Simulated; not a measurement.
# Te2Pb (model cell, started as rutile): phonon inputs changed, part 2 of 2

Aim: a phonon run on Te2Pb (model cell, started as rutile) at the usual settings, then tests of other inputs against it.

DFT PBEsol, scalar-relativistic, plane waves, PAW.

So far. Step 2 (Modes at Γ): Before it was imposed, the acoustic sum rule was missed by 1.6e-4 eV/Å². Small misses are needed for a sound result but don't prove that mesh and cutoff are converged. The lowest optical mode is imaginary, 62.5i cm⁻¹, so the energy falls along it.

The structure was built from a prototype and need not be the compound's stable phase.

## Step 4: Test: Methfessel-Paxton smearing 0.05 eV

The change under test: Methfessel-Paxton smearing 0.05 eV. Smearing changes how the states near the Fermi level or the gap screen a displacement. Against the base run the input also has a 2×2×2 q mesh.

Input file input.yaml:

```yaml
crystal:
  lattice:
    - [6.2837440113, 0.0, 0.0]
    - [0.0, 6.2837440113, 0.0]
    - [0.0, 0.0, 5.7309201388]
  atoms:
    - { symbol: Pb, position: [0.0, 0.0, 0.0] }
    - { symbol: Pb, position: [0.5, 0.5, 0.5] }
    - { symbol: Te, position: [0.3391187516, 0.3391187516, 0.0] }
    - { symbol: Te, position: [0.6608812484, 0.6608812484, 0.0] }
    - { symbol: Te, position: [0.8391187516, 0.1608812484, 0.5] }
    - { symbol: Te, position: [0.1608812484, 0.8391187516, 0.5] }
kpoints:
  mp_grid: { grid: [6, 6, 8] }
hamiltonian:
  xc: pbesol
scf:
  occupations: { method: methfessel_paxton, width: 0.05 }
output:
  eigenvalues: true
phonons:
  method: dfpt
  qmesh: [2, 2, 2]
  temperatures: { t_max: 1000, t_step: 50 }
  qpath:
    path:
      - [[0.0, 0.0, 0.0], [0.0, 0.5, 0.0], [0.5, 0.5, 0.0], [0.0, 0.0, 0.0], [0.0, 0.0, 0.5], [0.0, 0.5, 0.5], [0.5, 0.5, 0.5], [0.0, 0.0, 0.5]]
      - [[0.0, 0.5, 0.0], [0.0, 0.5, 0.5]]
      - [[0.5, 0.5, 0.0], [0.5, 0.5, 0.5]]
    npoints: 10
```

The run is started by

```
> dft run input.yaml --threads 8 --pin off --max-ram 14336MiB --backend cpu --events-out ev --progress --plain --runs-dir out
```

Numbers of over 12 decimals in the logs are rounded to 6 here.

The log of the run:

```text
[...]
Crystal: 6 atoms, lattice volume = 226.288 Å³
Basis set: ecut = 420 eV, 4431 PW (Γ), exchange–correlation on 96×96×80 points (8 copies of the dense FFT grid, shifted against one another)
Bands: 56, of which v1, the nominal top of the filled ones, is band 46 counted from 1 (45 counted from 0)
Symmetry: 16 space group operations
k-points: 50 of 288
[...]
SCF iter   1: F=—  HF=-51114.927660 eV  |F-HF|=—  |Δ(HF+E_count)|=         —  Δρ=2.46e-3  dr2=2.57e-2  ethr=1.77e-3  ⟨swp⟩=7.1  Hψ=11622  notcnv=0  defer=52
[...]
SCF iter  10: F=-51114.917991 eV  HF=-51114.917991 eV  |F-HF|=7.28e-12  |Δ(HF+E_count)|=  7.28e-12  S|Δr|=    0.00e0  Δρ=3.34e-8  dr2=2.05e-12  ethr=1.00e-12  ⟨swp⟩=12.4  Hψ=16248  notcnv=0
SCF 1 converged in 10 iterations: F = -51114.917991 eV  dr2 = 2.05e-12
[...]
SCF iter   7: F=-51114.917991 eV  HF=-51114.917991 eV  |F-HF|=1.46e-11  |Δ(HF+E_count)|=  1.46e-11  S|Δr|=    0.00e0  Δρ=2.04e-8  dr2=6.27e-13  ethr=1.00e-12  ⟨swp⟩=3.5  Hψ=6303  notcnv=0
SCF 2 converged in 7 iterations: F = -51114.917991 eV  dr2 = 6.27e-13
[...]
SCF converged after 10 iterations
[...]
Free energy (F): -51114.917991 eV
[...]
Internal energy: -51114.918508 eV  (E = F + TS)
E sigma→0 (E₀):  -51114.918120 eV
Entropy (-TS):   0.000516 eV (0.086 meV/atom)
Fermi energy:    6.836555 eV
[...]
--- Band table (eV; the first three rows and the last of 50) ---
  k-point 0: bands = [... 42 lower, 5.0068, 6.1601, 6.1601, 6.5558, 6.5558, 6.9759, 7.9952, 7.9952, ... 6 higher]
  k-point 1: bands = [... 42 lower, 5.0589, 5.7122, 5.7122, 6.6749, 6.6749, 6.8576, 8.3520, 8.3520, ... 6 higher]
  k-point 2: bands = [... 42 lower, 5.2201, 5.2201, 5.5084, 6.4706, 6.4706, 6.5556, 9.0868, 9.2038, ... 6 higher]
  k-point 49: bands = [... 42 lower, 6.3358, 6.3358, 6.4288, 6.4288, 7.0295, 7.0295, 9.2290, 9.2290, ... 6 higher]
[...]
ASR residual: 1.388e-4 → 0.000e0 eV/Å²; symmetrization residual: 4.910e-5 eV/Å²
  ASR residual per site (eV/Å²): 9.85e-5 9.85e-5 1.39e-4 1.39e-4 1.39e-4 1.39e-4
[...]
--- Phonons (arbitrary-q DFPT): 6 irreducible q on the 2×2×2 mesh ---
[...]
interpolated dispersion: 93 rows × 18 modes
[...]
```

Elapsed: 9.7 min, on 8 threads of Arm Neoverse V2, shared host; peak memory 3.6 GiB; 75 min of CPU time.

This step gave:

* sum-rule residual before enforcement: 1.39e-4 eV/Å²
* lowest frequency on the path: -69.42 cm⁻¹
* highest frequency on the path or at a solved wavevector: 150.1 cm⁻¹
* highest optical mode at the zone centre (no LO-TO term): 150.1 cm⁻¹
* lowest optical zone-centre mode: -66.89 cm⁻¹
* lowest mode on the q mesh (acoustic modes at Γ apart): -68.94 cm⁻¹

Frequencies (cm⁻¹) solved at each irreducible wavevector; negative means imaginary. Frequencies by wavevector, by row:

| q in reciprocal lattice units | star | mode 1 | mode 2 | mode 3 | mode 4 | mode 16 | mode 17 | mode 18 |
| --- | --- | --- | --- | --- | --- | --- | --- | --- |
| 0 0 0 | 1 | -66.9 | -59.6 | -31.4 | -31.4 | 114.7 | 142.5 | 150.1 |
| 0 0 -0.5 | 1 | -65.3 | -65.3 | -34.6 | -34.6 | 116.2 | 148.5 | 148.5 |
| 0 -0.5 0 | 2 | -68.9 | -68.9 | -37.2 | -37.2 | 88.1 | 132.2 | 132.2 |
| 0 -0.5 -0.5 | 2 | -68.7 | -68.7 | -38.6 | -38.6 | 91.9 | 139.7 | 139.7 |
| -0.5 -0.5 0 | 1 | -66.2 | -66.2 | -42 | -42 | 115.4 | 147.7 | 147.7 |
| -0.5 -0.5 -0.5 | 1 | -59.5 | -59.5 | -42.9 | -42.9 | 117.5 | 150 | 150 |

Patterns of degenerate modes are one choice out of their space. The modes at Γ (shares of kinetic energy by element, %) (negative means imaginary):

| mode | frequency (cm⁻¹) | symmetry | Pb % | Te % |
| --- | --- | --- | --- | --- |
| 1 | -66.9 | A2g | 0 | 100 |
| 2 | -59.6 | B1g | 0 | 100 |
| 3 | -31.4 | Eu | 30 | 70 |
| 4 | -31.4 | Eu | 30 | 70 |
| 5 | -25.6 | B1u | 80 | 20 |
| 6 | 0.0 | acoustic | 45 | 55 |
| 7 | 0.0 | acoustic | 45 | 55 |
| 8 | 0.0 | acoustic | 45 | 55 |
| 9 | 41.9 | A2u | 55 | 45 |
| 10 | 45.6 | Eu | 78 | 22 |
| 11 | 45.6 | Eu | 78 | 22 |
| 12 | 70.8 | Eg | 0 | 100 |
| 13 | 70.8 | Eg | 0 | 100 |
| 14 | 76.9 | B1u | 20 | 80 |
| 15 | 114.7 | Eu | 47 | 53 |
| 16 | 114.7 | Eu | 47 | 53 |
| 17 | 142.5 | B2g | 0 | 100 |
| 18 | 150.1 | A1g | 0 | 100 |

With Methfessel-Paxton smearing 0.05 eV the modes at Γ move by up to 4.8 cm⁻¹.

## Step 5: Results

```
highest optical mode at the zone centre (no LO-TO term), base                               : 149 cm⁻¹
lowest optical zone-centre mode, base                                                       : -62.5 cm⁻¹
highest optical mode at the zone centre (no LO-TO term), Methfessel-Paxton smearing 0.05 eV : 150 cm⁻¹
lowest optical zone-centre mode, Methfessel-Paxton smearing 0.05 eV                         : -66.9 cm⁻¹
```

In words: Of the tests that ran, the largest move (78.1 cm⁻¹) comes with the unrelaxed cell. With the unrelaxed cell the modes at Γ move by up to 78.1 cm⁻¹, and the result is not to be trusted. With Methfessel-Paxton smearing 0.05 eV the modes at Γ move by up to 4.8 cm⁻¹. The base run itself has imaginary modes: it ran to its end, but the structure is not a minimum. With no gap, or one that is small against the smearing, the frequencies hang on the k mesh and the smearing, most of all near Kohn anomalies. Spin-orbit coupling is left out, which can matter for the heavy elements here. The starting cell was built on a prototype and not taken from a measurement, so the phase need not exist. These are harmonic frequencies at zero temperature: anharmonic shifts, linewidths and thermal expansion are left out.

[Logs are printed without paths, hosts, clocks, repeated set-up lines and the standing remarks that a program may print on its own settings, such as how far it seeks lower states.]

[Hosts, paths, dates, database ids (printed as entryN), source tags and the programs' standing remarks are cut or masked in the printed files.]
